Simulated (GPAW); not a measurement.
## ScAs (honeycomb monolayer): G0W0 on several meshes in GPAW

Aim: the GW shift of ScAs (honeycomb monolayer) against the k mesh.

Program: GPAW 26.7.0. Level of theory: LDA and many-body steps on it, plane waves. Results are calculated unless marked as measured.

Report form: the programs' logs are mostly left out.

## (1) Starting point

The cell holds 2 atoms: 1 Sc and 1 As. Its edges and angles: a = 4.343 Å, b = 4.343 Å, c = 11.400 Å, α = 90.0°, β = 90.0°, γ = 120.0°. Vacuum lies along c.

Structure file:

```xyz
2
Lattice="4.3427 0.0000 0.0000 -2.1713 3.7609 0.0000 0.0000 0.0000 11.4000" Properties=species:S:1:pos:R:3
Sc    0.0000    2.5072    5.6721
As    2.1713    1.2536    5.7278
```

The structure was relaxed with LDA. The runs that relaxed it are not among those shown.

## (2) Empty states on the mesh, 6×6×1 mesh, 312 bands

This step: GPAW 26.7.0; DFT, LDA, plane waves, PAW.

The sums over transitions need many empty states on a uniform mesh; this step solves for them.

run.py reads:

```python
import json
import numpy as np
from gpaw.mpi import world
from gpaw import GPAW

calc = GPAW('gs.gpw').fixed_density(kpts={'size': (6, 6, 1), 'gamma': True},
    parallel={'domain': 1, 'band': 1},
    txt='nscf.txt')
calc.diagonalize_full_hamiltonian(nbands=312)
calc.write('full.gpw', mode='all')
res = {}
kpts = calc.get_ibz_k_points()
res['kpts'] = kpts
res['eigenvalues'] = [calc.get_eigenvalues(kpt=k) for k in range(len(kpts))]
res['n_electrons'] = calc.get_number_of_electrons()

if world.rank == 0:
    with open('result.json', 'w') as f:
        json.dump(res, f, default=lambda x: x.tolist())
```

On the command line:

```sh
$ mpirun -n 4 gpaw python run.py
```

It took 2 min on 4 MPI ranks of Arm Neoverse V2, shared host; peak memory 5.3 GiB; 7.9 min of CPU time.

This step gave:

```
gap                                                           : 1.689 eV
k of the valence top                                          : 0.5, 0.5, 0
k of the conduction bottom                                    : 0, 0, 0
least direct gap                                              : 2.036 eV
k points computed                                             : 7
lowest point of the top converged band, above the valence top : 78.6426 eV
```

On this mesh the gap is 1.689 eV.

## (3) 6×6×1

G0W0 replaces the xc potential by the self-energy, built once from these orbitals. Only a window of levels is corrected, while the sums run over the empty bands that the input names.

This step: G0W0 on LDA, plane waves, PAW.

run.py reads:

```python
import json
import numpy as np
from gpaw.mpi import world
from gpaw.response.g0w0 import G0W0

gw = G0W0('full.gpw',
    filename='gw',
    kpts=[0, 4, 6],
    bands=(6, 10),
    ecut=24,
    nbands=49,
    truncation='2D',
    integrate_gamma='sphere',
    q0_correction=True,
    frequencies={'type': 'nonlinear', 'domega0': 0.15, 'omega2': 15.0},
    eta=0.1,
    nblocksmax=True)
gw.calculate()
res = {mode: {k: v for k, v in r.items() if k != 'sigma_eskwn'}
       for mode, r in gw.all_results.items()}

if world.rank == 0:
    with open('result.json', 'w') as f:
        json.dump(res, f, default=lambda x: x.tolist())
```

On the command line:

```sh
$ mpirun -n 4 gpaw python run.py
```

The job ended after 29 s (4 MPI ranks; peak memory 1.7 GiB; 1.9 min of CPU time).

This step gave:

```
G0W0 gap on the points computed              : 3.046 eV
least direct G0W0 gap on the computed points : 3.934 eV
Z at the valence top                         : 0.7155
Z at the conduction bottom                   : 0.6846
starting gap on the mesh                     : 1.689 eV
k of the valence top                         : 0.5, 0.5, 0
k of the conduction bottom                   : 0, 0, 0
```

The gap on the mesh goes from 1.69 eV to 3.05 eV, a correction of +1.36 eV.

## (4) Empty states on the mesh, 9×9×1 mesh, 59 bands

This step: DFT, LDA, plane waves, PAW.

run.py reads:

```python
import json
import numpy as np
from gpaw.mpi import world
from gpaw import GPAW

calc = GPAW('gs.gpw').fixed_density(kpts={'size': (9, 9, 1), 'gamma': True},
    nbands=68,
    convergence={'bands': 59},
    txt='nscf.txt')
calc.write('full.gpw', mode='all')
res = {}
kpts = calc.get_ibz_k_points()
res['kpts'] = kpts
res['eigenvalues'] = [calc.get_eigenvalues(kpt=k) for k in range(len(kpts))]
res['n_electrons'] = calc.get_number_of_electrons()

if world.rank == 0:
    with open('result.json', 'w') as f:
        json.dump(res, f, default=lambda x: x.tolist())
```

On the command line:

```sh
$ mpirun -n 4 gpaw python run.py
```

Wall time 22 s (4 MPI ranks); peak memory 0.88 GiB; 87 s of CPU time.

This step gave:

```
gap                                                           : 1.730 eV
k of the valence top                                          : 0.4444, 0, 0
k of the conduction bottom                                    : 0, 0, 0
least direct gap                                              : 2.036 eV
k points computed                                             : 12
lowest point of the top converged band, above the valence top : 23.53 eV
```

On this mesh the gap is 1.730 eV.

## (5) 9×9×1

This step: G0W0 on LDA, plane waves, PAW.

run.py reads:

```python
import json
import numpy as np
from gpaw.mpi import world
from gpaw.response.g0w0 import G0W0

gw = G0W0('full.gpw',
    filename='gw',
    kpts=[0, 6, 9],
    bands=(6, 10),
    ecut=24,
    nbands=49,
    truncation='2D',
    integrate_gamma='sphere',
    q0_correction=True,
    frequencies={'type': 'nonlinear', 'domega0': 0.15, 'omega2': 15.0},
    eta=0.1,
    nblocksmax=True)
gw.calculate()
res = {mode: {k: v for k, v in r.items() if k != 'sigma_eskwn'}
       for mode, r in gw.all_results.items()}

if world.rank == 0:
    with open('result.json', 'w') as f:
        json.dump(res, f, default=lambda x: x.tolist())
```

On the command line:

```sh
$ mpirun -n 4 gpaw python run.py
```

The job ended after 51 s (4 MPI ranks; peak memory 1.9 GiB).

Numbers from this step:

```yaml
g0w0_gap_on_the_points_computed: 3.045 eV
least_direct_g0w0_gap_on_the_computed_points: 3.896 eV
z_at_the_valence_top: 0.7130
z_at_the_conduction_bottom: 0.6884
starting_gap_on_the_mesh: 1.730 eV
k_of_the_valence_top: 0.4444, 0, 0
k_of_the_conduction_bottom: 0, 0, 0
```

Against G0W0 in GPAW (6×6×1 mesh, 49 bands, screening to 24 eV, full frequency, Hilbert transform), the gap moves by −0.002 eV.

## (6) The runs together

Times are wall times on 4 MPI ranks of Arm Neoverse V2, shared host, good to a factor of about two.

```
  run   mesh  bands  screening cutoff (eV)  DFT gap (eV)  gap on the mesh (eV)  direct (eV)  time
6×6×1  6×6×1     49                     24         1.689                 3.046        3.934  29 s
9×9×1  9×9×1     49                     24         1.730                 3.045        3.896  51 s
```

## (7) Outcome

```
6×6×1        : 3.046 eV
9×9×1        : 3.045 eV
known limits : not at the basis limit; no spin-orbit coupling
```

In words: 9×9×1: −0.002 eV against 6×6×1, +0.041 eV of it in the start. Bands and cutoff are finite, so the gap is not at the basis limit. The miss can reach some tenths of an eV and take either sign; the mesh is an error of its own. These stock PAW sets were not made for GW; the filled d or f shell of As lies in the frozen core, which bears on start and correction. In the G0W0 runs levels were corrected at 3 k points alone, so a gap called «on the mesh» is the least over those, and an edge elsewhere would be missed. Mesh or cutoff lie under what a gap needs, so these runs test behaviour and cost; their gaps are not to be quoted. The many-body steps are scalar-relativistic: spin-orbit coupling is not in them.

[Paths, hosts, dates, memory and timing lines, banners, echoed tables and standing remarks are left out of the program output.]

[Logs are printed without paths, hosts, clocks, repeated set-up lines and the standing remarks that a program may print on its own settings, such as how far it seeks lower states.]

[Runs of the session that timed out or met a known fault of the program may be left out.]

[Hosts, paths, dates, database ids (printed as entryN), source tags and the programs' standing remarks are cut or masked in the printed files.]
